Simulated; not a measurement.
## Simulated STM of Ti(0001)-(2x2)-Cl, fcc site

Aim: Tersoff-Hamann images and vacuum spectra of Ti(0001)-(2x2)-Cl, fcc site.

Program: an electronic-structure code. Level of theory: plane-wave DFT, PBEsol, built-in PAW, in the first sound run; inputs show where later runs differ. Results are calculated unless marked as measured.

## 1. The structure

The cell holds 17 atoms: 16 Ti and 1 Cl. Cell: a = 5.900 Å, b = 5.900 Å, c = 26.086 Å, α = 90.0°, β = 90.0°, γ = 60.0°. Vacuum lies along c.

## 2. Relaxation

The structure is relaxed first, because levels and dipoles at a surface follow the positions of the outer atoms.

Input file input.yaml:

```yaml
crystal:
  lattice:
    - [5.9, 0.0, 0.0]
    - [2.95, 5.1095498823, 0.0]
    - [0.0, 0.0, 26.0855749784]
  atoms:
    - { symbol: Ti, position: [0.33333333, 0.33333333, 0.3258505901] }
    - { symbol: Ti, position: [0.33333333, 0.83333333, 0.3258505901] }
    - { symbol: Ti, position: [0.83333333, 0.33333333, 0.3258505901] }
    - { symbol: Ti, position: [0.83333333, 0.83333333, 0.3258505901] }
    - { symbol: Ti, position: [0.0, 0.0, 0.4156435121] }
    - { symbol: Ti, position: [0.0, 0.5, 0.4156435121] }
    - { symbol: Ti, position: [0.5, 0.0, 0.4156435121] }
    - { symbol: Ti, position: [0.5, 0.5, 0.4156435121] }
    - { symbol: Ti, position: [0.33333333, 0.33333333, 0.5054364342] }
    - { symbol: Ti, position: [0.33333333, 0.83333333, 0.5054364342] }
    - { symbol: Ti, position: [0.83333333, 0.33333333, 0.5054364342] }
    - { symbol: Ti, position: [0.83333333, 0.83333333, 0.5054364342] }
    - { symbol: Ti, position: [0.0, 0.0, 0.5952293562] }
    - { symbol: Ti, position: [0.0, 0.5, 0.5952293562] }
    - { symbol: Ti, position: [0.5, 0.0, 0.5952293562] }
    - { symbol: Ti, position: [0.5, 0.5, 0.5952293562] }
    - { symbol: Cl, position: [0.1666666667, 0.1666666667, 0.6741494099] }
kpoints:
  mp_grid: { grid: [6, 6, 1] }
hamiltonian:
  xc: pbesol
scf:
  occupations: { method: fermi_dirac, width: 0.1 }
  convergence: { dr2_threshold: 1.0e-08 }
efield:
  axis: 3
  dipole_correction: true
  ramp_position: 0.97
  ramp_width: 0.06
relax:
  f_tol: 0.015
  max_steps: 90
  constraints: [{ sites: [0, 1, 2, 3, 4, 5, 6, 7] }]
output:
  write_potential: true
  write_density: true
  volumetric_format: npy
```

Started as:

```
$ dft run input.yaml --threads 4 --pin off --max-ram 12288MiB --backend cpu --events-out ev --progress --plain --runs-dir out
```

Numbers of over 12 decimals in the logs are rounded to 6 here.

What it wrote:

```text
Engine: dft, aarch64-unknown-linux-gnu
Pseudopotentials: kind: paw
Pseudopotential: Ti, paw, valence charge 12, recommended cutoff 420 eV (normal), Ti.paw
Pseudopotential: Cl, paw, valence charge 7, recommended cutoff 420 eV (normal), Cl.paw
Functional definition: PBEsol
  exchange = pbesol_x
  correlation = pbesol_c
Crystal: 17 atoms, lattice volume = 786.385 Å³
Basis set: ecut = 420 eV, 15267 PW (Γ), exchange–correlation on 80×80×360 points (8 copies of the dense FFT grid, shifted against one another)
Bands: 120, of which v1, the nominal top of the filled ones, is band 100 counted from 1 (99 counted from 0)
Symmetry: 6 space group operations
Space group: P3m1 (ITA 156), of the structure as read, at distance tolerance 9.2e-5 Å
k-points: 7 of 36 (time reversal used)
Non-local potential: Ti, projectors of the file, l = 0: 3, l = 1: 2, l = 2: 3, l = 3: 1
Non-local potential: Cl, projectors of the file, l = 0: 2, l = 1: 2, l = 2: 2
PAW form: soft (Blöchl's): semilocal exchange-correlation on the pseudo side does not see the compensation charge
PAW frozen core: Ti, regenerated for the run's functional, and the local potential with it (the file was generated under x = pbe(κ = 0.804, μ = 0.219515), c = pbe(β = 0.066725))
PAW frozen core: Cl, regenerated for the run's functional, and the local potential with it (the file was generated under x = pbe(κ = 0.804, μ = 0.219515), c = pbe(β = 0.066725))
PAW one-centre angular grid: Ti, 590 points (default); XC on 64 Gauss nodes
PAW one-centre angular grid: Cl, 110 points (default); XC on 64 Gauss nodes
Initial density: superposition of atomic densities (neutral atoms: chi_scale 0, normalization atom), corrected by the library's trained network
Initial wavefunctions: pseudopotential atomic-orbital guess
Functional: x = pbesol(κ = 0.804, μ = 0.123457), c = pbesol(β = 0.046)
SCF iter   1: F=—  HF=-40638.165708 eV  |F-HF|=—  |Δ(HF+E_count)|=         —  Δρ=6.49e-3  dr2=1.71e0  ethr=1.77e-3  p=0.013 e·Å  D=2.94e-3 V/Å  ΔV_dip=-0.08 eV  dr2_dipole=2.67e-1  V_vac-E_F(+/−)=4.06/4.14 eV  ⟨swp⟩=10.1  Hψ=3995  notcnv=0
efield: sawtooth ramp at fractional position 0.9700 (set: `efield.ramp_position`, or a place that a band, a saddle search or an elastic batch's reference lends), width 0.0600; the density the first Hamiltonian is built on has a dipole p = 0.013 e·Å; the dipole correction subtracts the counter field D = 2.94e-3 V/Å, which shifts the + side's vacuum level by -0.08 eV against the − side's; the planar-averaged density in the ramp window peaks in size at 6.5e-5 e/Å³
preconditioner: auto → LDOS  [metal: Δε(μ)=0.010 eV  Ē_g=2.792 eV  σ=0.100 eV  W_gap=0.03  n_scr=126 (ndim 8)  ℏωp=11.2 eV  f_vac=0.549  D(μ)=32.60/eV (n_scr^D=304)  β→1.0]
SCF iter   2: F=—  HF=-40638.121148 eV  |F-HF|=—  |Δ(HF+E_count)|=   4.46e-2  Δρ=3.27e-3  dr2=1.44e-1  ethr=8.57e-4  p=-0.011 e·Å  D=-2.46e-3 V/Å  ΔV_dip=0.06 eV  dr2_dipole=2.52e-3  V_vac-E_F(+/−)=4.52/4.45 eV  ⟨swp⟩=3.3  Hψ=1358  notcnv=0
SCF iter   3: F=—  HF=-40638.107970 eV  |F-HF|=—  |Δ(HF+E_count)|=   1.32e-2  Δρ=8.60e-4  dr2=1.16e-2  ethr=7.23e-5  p=-0.001 e·Å  D=-1.96e-4 V/Å  ΔV_dip=0.01 eV  dr2_dipole=5.35e-5  V_vac-E_F(+/−)=4.43/4.42 eV  ⟨swp⟩=2.4  Hψ=1236  notcnv=0
SCF iter   4: F=—  HF=-40638.106562 eV  |F-HF|=—  |Δ(HF+E_count)|=   1.41e-3  Δρ=2.83e-4  dr2=1.30e-3  ethr=5.83e-6  p=-0.001 e·Å  D=-2.35e-4 V/Å  ΔV_dip=0.01 eV  dr2_dipole=5.84e-5  V_vac-E_F(+/−)=4.46/4.45 eV  ⟨swp⟩=3.3  Hψ=1197  notcnv=0
SCF iter   5: F=—  HF=-40638.106729 eV  |F-HF|=—  |Δ(HF+E_count)|=   1.67e-4  Δρ=1.66e-4  dr2=4.74e-4  ethr=6.52e-7  p=0.002 e·Å  D=5.22e-4 V/Å  ΔV_dip=-0.01 eV  dr2_dipole=2.77e-5  V_vac-E_F(+/−)=4.45/4.47 eV  ⟨swp⟩=2.6  Hψ=1222  notcnv=0
SCF iter   6: F=—  HF=-40638.106710 eV  |F-HF|=—  |Δ(HF+E_count)|=   1.85e-5  Δρ=3.66e-5  dr2=3.48e-5  ethr=2.38e-7  p=0.003 e·Å  D=6.61e-4 V/Å  ΔV_dip=-0.02 eV  dr2_dipole=1.97e-6  V_vac-E_F(+/−)=4.45/4.47 eV  ⟨swp⟩=2.1  Hψ=1109  notcnv=0
SCF iter   7: F=—  HF=-40638.106711 eV  |F-HF|=—  |Δ(HF+E_count)|=   3.13e-7  Δρ=9.90e-6  dr2=1.61e-6  ethr=1.75e-8  p=0.003 e·Å  D=7.67e-4 V/Å  ΔV_dip=-0.02 eV  dr2_dipole=4.55e-8  V_vac-E_F(+/−)=4.45/4.47 eV  ⟨swp⟩=2.9  Hψ=1236  notcnv=0
SCF iter   8: F=—  HF=-40638.106836 eV  |F-HF|=—  |Δ(HF+E_count)|=   1.25e-4  Δρ=3.43e-6  dr2=1.58e-7  ethr=8.08e-10  p=0.004 e·Å  D=8.07e-4 V/Å  ΔV_dip=-0.02 eV  dr2_dipole=5.50e-10  V_vac-E_F(+/−)=4.45/4.47 eV  ⟨swp⟩=3.1  Hψ=1294  notcnv=0
SCF iter   9: F=—  HF=-40638.106836 eV  |F-HF|=—  |Δ(HF+E_count)|=   1.27e-7  Δρ=1.40e-6  dr2=2.85e-8  ethr=7.92e-11  p=0.004 e·Å  D=8.26e-4 V/Å  ΔV_dip=-0.02 eV  dr2_dipole=8.22e-11  V_vac-E_F(+/−)=4.45/4.47 eV  ⟨swp⟩=3.3  Hψ=1691  notcnv=0
SCF iter  10: F=-40638.106836 eV  HF=-40638.106836 eV  |F-HF|=9.37e-9  |Δ(HF+E_count)|=   4.09e-8  Δρ=4.80e-7  dr2=3.19e-9  ethr=5.03e-12  p=0.004 e·Å  D=8.34e-4 V/Å  ΔV_dip=-0.02 eV  dr2_dipole=1.74e-10  V_vac-E_F(+/−)=4.45/4.47 eV  ⟨swp⟩=11.7  Hψ=6668  notcnv=0
SCF 1 converged in 10 iterations: F = -40638.106836 eV  dr2 = 3.19e-9
  greatest PAW one-centre occupation: 0.999 electrons in one spin orbital (limit 2), on the Ti atom at site 11 (counted from 0), in its partial waves of l = 0
relax step   1: F+E_penalty+E_count = -40638.10683590 eV  Δ(F+E_penalty+E_count) = +0.000e0 eV  max|allowed force component| = 1.573e0 eV/Å  Δτ_max = 0.0000 Å  (10 SCF iters, accepted)
Initial density: handed on by an earlier stage of this run
Initial wavefunctions: those handed on with the density
iter 1 solved again at ethr=2.52e-3 eV; its pass at ethr=3.10e-3 eV (dr2=5.01e0 eV) is discarded
SCF iter   1: F=—  HF=-40638.735463 eV  |F-HF|=—  |Δ(HF+E_count)|=         —  Δρ=7.95e-3  dr2=6.08e0  ethr=2.52e-3  p=0.004 e·Å  D=8.35e-4 V/Å  ΔV_dip=-0.02 eV  dr2_dipole=1.48e0  V_vac-E_F(+/−)=4.47/4.49 eV  ⟨swp⟩=1.6  Hψ=2551  notcnv=0
efield: sawtooth ramp at fractional position 0.9700 (set: `efield.ramp_position`, or a place that a band, a saddle search or an elastic batch's reference lends), width 0.0600; the density the first Hamiltonian is built on has a dipole p = 0.004 e·Å; the dipole correction subtracts the counter field D = 8.35e-4 V/Å, which shifts the + side's vacuum level by -0.02 eV against the − side's; the planar-averaged density in the ramp window peaks in size at 4.2e-6 e/Å³
preconditioner: auto → LDOS  [metal: Δε(μ)=0.019 eV  Ē_g=2.834 eV  σ=0.100 eV  W_gap=0.05  n_scr=126 (ndim 8)  ℏωp=11.2 eV  f_vac=0.553  D(μ)=30.93/eV (n_scr^D=268)  β→1.0]
[...]
preconditioner: auto → LDOS  [metal: Δε(μ)=0.001 eV  Ē_g=2.515 eV  σ=0.100 eV  W_gap=0.00  n_scr=126 (ndim 8)  ℏωp=11.0 eV  f_vac=0.560  D(μ)=29.36/eV (n_scr^D=254)  β→1.0]
SCF iter   2: F=—  HF=-40638.804556 eV  |F-HF|=—  |Δ(HF+E_count)|=   6.60e-2  Δρ=1.73e-3  dr2=8.94e-2  ethr=1.53e-3  p=0.048 e·Å  D=1.11e-2 V/Å  ΔV_dip=-0.29 eV  dr2_dipole=2.18e-4  V_vac-E_F(+/−)=4.21/4.50 eV  ⟨swp⟩=1.7  Hψ=848  notcnv=0
SCF iter   3: F=—  HF=-40638.802996 eV  |F-HF|=—  |Δ(HF+E_count)|=   1.56e-3  Δρ=6.68e-4  dr2=9.26e-3  ethr=4.49e-5  p=0.052 e·Å  D=1.20e-2 V/Å  ΔV_dip=-0.31 eV  dr2_dipole=1.31e-4  V_vac-E_F(+/−)=4.18/4.50 eV  ⟨swp⟩=2.1  Hψ=1065  notcnv=0
SCF iter   4: F=—  HF=-40638.802350 eV  |F-HF|=—  |Δ(HF+E_count)|=   6.46e-4  Δρ=1.60e-4  dr2=6.16e-4  ethr=4.65e-6  p=0.053 e·Å  D=1.21e-2 V/Å  ΔV_dip=-0.32 eV  dr2_dipole=6.63e-6  V_vac-E_F(+/−)=4.18/4.50 eV  ⟨swp⟩=2.0  Hψ=1183  notcnv=0
SCF iter   5: F=—  HF=-40638.802325 eV  |F-HF|=—  |Δ(HF+E_count)|=   2.51e-5  Δρ=7.16e-5  dr2=1.46e-4  ethr=3.09e-7  p=0.053 e·Å  D=1.23e-2 V/Å  ΔV_dip=-0.32 eV  dr2_dipole=2.31e-5  V_vac-E_F(+/−)=4.17/4.49 eV  ⟨swp⟩=3.0  Hψ=1207  notcnv=0
SCF iter   6: F=—  HF=-40638.802336 eV  |F-HF|=—  |Δ(HF+E_count)|=   1.05e-5  Δρ=1.93e-5  dr2=8.50e-6  ethr=7.32e-8  p=0.054 e·Å  D=1.24e-2 V/Å  ΔV_dip=-0.32 eV  dr2_dipole=3.73e-7  V_vac-E_F(+/−)=4.17/4.49 eV  ⟨swp⟩=2.0  Hψ=1080  notcnv=0
SCF iter   7: F=—  HF=-40638.802423 eV  |F-HF|=—  |Δ(HF+E_count)|=   8.75e-5  Δρ=8.18e-6  dr2=1.20e-6  ethr=4.27e-9  p=0.054 e·Å  D=1.25e-2 V/Å  ΔV_dip=-0.33 eV  dr2_dipole=1.16e-7  V_vac-E_F(+/−)=4.17/4.49 eV  ⟨swp⟩=3.3  Hψ=1447  notcnv=0
SCF iter   8: F=—  HF=-40638.802423 eV  |F-HF|=—  |Δ(HF+E_count)|=   2.12e-7  Δρ=2.23e-6  dr2=1.12e-7  ethr=6.03e-10  p=0.054 e·Å  D=1.25e-2 V/Å  ΔV_dip=-0.33 eV  dr2_dipole=4.29e-9  V_vac-E_F(+/−)=4.17/4.49 eV  ⟨swp⟩=3.6  Hψ=1840  notcnv=0
SCF iter   9: F=—  HF=-40638.802424 eV  |F-HF|=—  |Δ(HF+E_count)|=   1.71e-7  Δρ=1.17e-6  dr2=2.61e-8  ethr=5.63e-11  p=0.054 e·Å  D=1.25e-2 V/Å  ΔV_dip=-0.33 eV  dr2_dipole=9.93e-10  V_vac-E_F(+/−)=4.17/4.49 eV  ⟨swp⟩=3.1  Hψ=1798  notcnv=0
SCF iter  10: F=-40638.802424 eV  HF=-40638.802424 eV  |F-HF|=9.03e-9  |Δ(HF+E_count)|=   2.33e-8  Δρ=3.91e-7  dr2=3.27e-9  ethr=5.03e-12  p=0.054 e·Å  D=1.25e-2 V/Å  ΔV_dip=-0.33 eV  dr2_dipole=4.37e-10  V_vac-E_F(+/−)=4.17/4.49 eV  ⟨swp⟩=11.1  Hψ=5931  notcnv=0
SCF 5 converged in 10 iterations: F = -40638.802424 eV  dr2 = 3.27e-9
relax step   5: F+E_penalty+E_count = -40638.80242362 eV  Δ(F+E_penalty+E_count) = -1.029e-2 eV  max|allowed force component| = 1.160e-2 eV/Å  Δτ_max = 0.0443 Å  (10 SCF iters, accepted)
NSCF: frozen V_eff on 7 k-points
the search or the solves at the SCF's close seem to have found levels that the self-consistency loop had missed (the run counts 1). By its estimate they hold 5.64e-7 electrons. The energies and the density leave them out; if the run goes on with those levels, later outputs use occupations computed again with them
WARN: The input density's exchange-correlation potential varies sharply where the density is thin. Do not read a vacuum level from v_tot or v_xc, or from such a field of the output density. On a cell that repeats whose density bears no net charge and no dipole along the vacuum's axis use v_es (v_loc + v_h of the components); under efield.dipole_correction with no amplitude use v_es + v_field, which holds any external [...]
SCF converged after 10 iterations
Free energy (F): -40638.802424 eV
Harris-Foulkes:  -40638.802424 eV  (|F-HF|=9.03e-9)
Internal energy: -40637.842478 eV  (E = F + TS)
E sigma→0 (E₀):  -40638.322451 eV
Entropy (-TS):   -0.959946 eV (-56.467 meV/atom)
Fermi energy:    2.275435 eV
Dipole field:    D = 0.012547 V/Å  (p = 0.054528 e·Å, saw-weighted, corrected)
Work function:   Φ+ = 4.1670 eV   Φ− = 4.4943 eV
Levels:          The Fermi level and band energies are counted from a zero that moves with the ramp; work functions are not
--- Per-component energies (eV) ---
  E_band       = -4671.642101
  E_kinetic    = 4507.663085
  E_local      = -226248.457979  (includes V_loc(G=0)·N_el)
  E_nonlocal   = 186.114245
  E_hartree    = 110830.391014
  E_xc         = -1643.143438
  E_vxc        = -2052.087845  (∫ρ·V_xc dr)
  E_paw        = -17003.279293  (= ΣΔE_a)
  E_vpaw       = -2727.911396  (= ΣTr[D̂ρ^β])
  E_aug_tail   = 0.001905  (compensation charges beyond the density's cutoff)
  E_efield     = 0.000342  (sawtooth field / dipole correction)
  E_vefield    = 2.258148  (∫n·V_field dr)
  E_ewald      = 88730.559061
  E_core_change = 2.308581  (= ΣΔE_core)
  E_smearing   = -0.959946  (= −TS)
  E_closure    = -0.000000  (closes the sum)
  Σ components = -40638.802424   (vs F -40638.802424, Δ=0.00e0)
--- Forces (eV/Å), atoms counted from 1 ---
  atom   1  Ti     0.01634890     0.00943904     0.78789028
  atom   2  Ti     0.00000000    -0.01887808     0.78789028
  atom   3  Ti    -0.01634890     0.00943904     0.78789028
  atom   4  Ti     0.00000000     0.00000000     0.73131504
  atom   5  Ti     0.04699584     0.02713306    -0.78008890
  atom   6  Ti     0.00000000    -0.05426612    -0.78008890
  atom   7  Ti    -0.04699584     0.02713306    -0.78008890
  atom   8  Ti     0.00000000    -0.00000000    -0.75835590
  atom   9  Ti    -0.00100234    -0.00057870     0.00195125
  atom  10  Ti     0.00000000     0.00115740     0.00195125
  atom  11  Ti     0.00100234    -0.00057870     0.00195125
  atom  12  Ti     0.00000000     0.00000000     0.00711456
  atom  13  Ti    -0.00933214    -0.00538792    -0.00564529
  atom  14  Ti    -0.00000000     0.01077583    -0.00564529
  atom  15  Ti     0.00933214    -0.00538792    -0.00564529
  atom  16  Ti     0.00000000     0.00000000    -0.00398114
  atom  17  Cl     0.00000000    -0.00000000     0.01159533
  max |Σ_I F_I| component: 9.92e-6 eV/Å
--- Band table (eV; the first three rows and the last of 7) ---
  k-point 0: bands = [... 96 lower, 2.3593, 2.5197, 2.6572, 2.6572, 2.7109, 2.9008, 2.9008, 2.9334, ... 16 higher]
  k-point 1: bands = [... 96 lower, 2.3588, 2.4565, 2.5282, 2.5357, 2.5971, 2.6447, 2.7907, 2.8323, ... 16 higher]
  k-point 2: bands = [... 96 lower, 2.1673, 2.2082, 2.2715, 2.3003, 2.3279, 2.4424, 2.5229, 2.5692, ... 16 higher]
  k-point 6: bands = [... 96 lower, 1.7683, 1.9373, 1.9374, 1.9462, 1.9870, 2.1776, 2.2394, 2.2444, ... 16 higher]
--- Relaxed structure (5 steps of the walk, 5 accepted, 0 SCFs on fresh bases) ---
  F+E_penalty+E_count = -40638.80242362 eV   max|allowed force component| = 1.160e-2 eV/Å
  atoms:
    - { symbol: Ti, position: [0.333333, 0.333333, 0.325851] }
    - { symbol: Ti, position: [0.333333, 0.833333, 0.325851] }
    - { symbol: Ti, position: [0.833333, 0.333333, 0.325851] }
    - { symbol: Ti, position: [0.833333, 0.833333, 0.325851] }
    - { symbol: Ti, position: [1.360567433760595e-17, 1.3605674337605948e-17, 0.4156435121] }
    - { symbol: Ti, position: [2.7755575615628914e-17, 0.500000, 0.4156435121] }
    - { symbol: Ti, position: [0.5, 1.3605674337605948e-17, 0.4156435121] }
    - { symbol: Ti, position: [0.5, 0.500000, 0.4156435121] }
    - { symbol: Ti, position: [0.330772, 0.330772, 0.505896] }
    - { symbol: Ti, position: [0.330772, 0.838456, 0.505896] }
    - { symbol: Ti, position: [0.838456, 0.330772, 0.505896] }
    - { symbol: Ti, position: [0.833333, 0.833333, 0.503094] }
    - { symbol: Ti, position: [-0.00774496, -0.00774496, 0.587894] }
    - { symbol: Ti, position: [-0.00774496, 0.515490, 0.587894] }
    - { symbol: Ti, position: [0.515490, -0.00774496, 0.587894] }
    - { symbol: Ti, position: [0.5, 0.500000, 0.585262] }
    - { symbol: Cl, position: [0.166667, 0.166667, 0.653471] }
```

Wall time 2 min (4 threads of Arm Neoverse V1, shared host); peak memory 2.1 GiB; 7.7 min of CPU time.

This run has no spin polarisation although its electron count is odd.

The steps of the relaxation:

```tsv
step	energy less that of the first step (eV)	largest force component (eV/Å)
1	0.0000	1.5728
2	-0.4659	1.0249
3	-0.6495	0.3171
4	-0.6853	0.0916
5	-0.6956	0.0116
```

The run keeps the 6 symmetry operations that it works with, so distortions that break them were not tested.

The atoms that moved most (Å):

```tsv
atom	dx	dy	dz	length
Cl17	0.000	0.000	-0.539	0.539
Ti16	0.000	0.000	-0.260	0.260
Ti13	-0.069	-0.040	-0.191	0.207
Ti14	0.000	0.079	-0.191	0.207
Ti15	0.069	-0.040	-0.191	0.207
Ti12	0.000	0.000	-0.061	0.061
Ti10	0.000	0.026	0.012	0.029
Ti11	0.023	-0.013	0.012	0.029
```

Numbers from this step:

```
energy at zero smearing        : -40638.3225 eV
work function, upper face      : 4.167 eV
work function, lower face      : 4.494 eV
dipole along the normal        : 0.05453 e·Å
step between the vacuum levels : -0.3273 eV
```

The relaxation took 5 steps and lowered the energy by 0.70 eV; the largest force on the free atoms ends at 0.012 eV/Å.

The work function of the upper face is 4.17 eV.

(Continued in part 2 of 3.)

[Logs are printed without paths, hosts, clocks, repeated set-up lines and the standing remarks that a program may print on its own settings, such as how far it seeks lower states.]

[Hosts, paths, dates, database ids (printed as entryN), source tags and the programs' standing remarks are cut or masked in the printed files.]
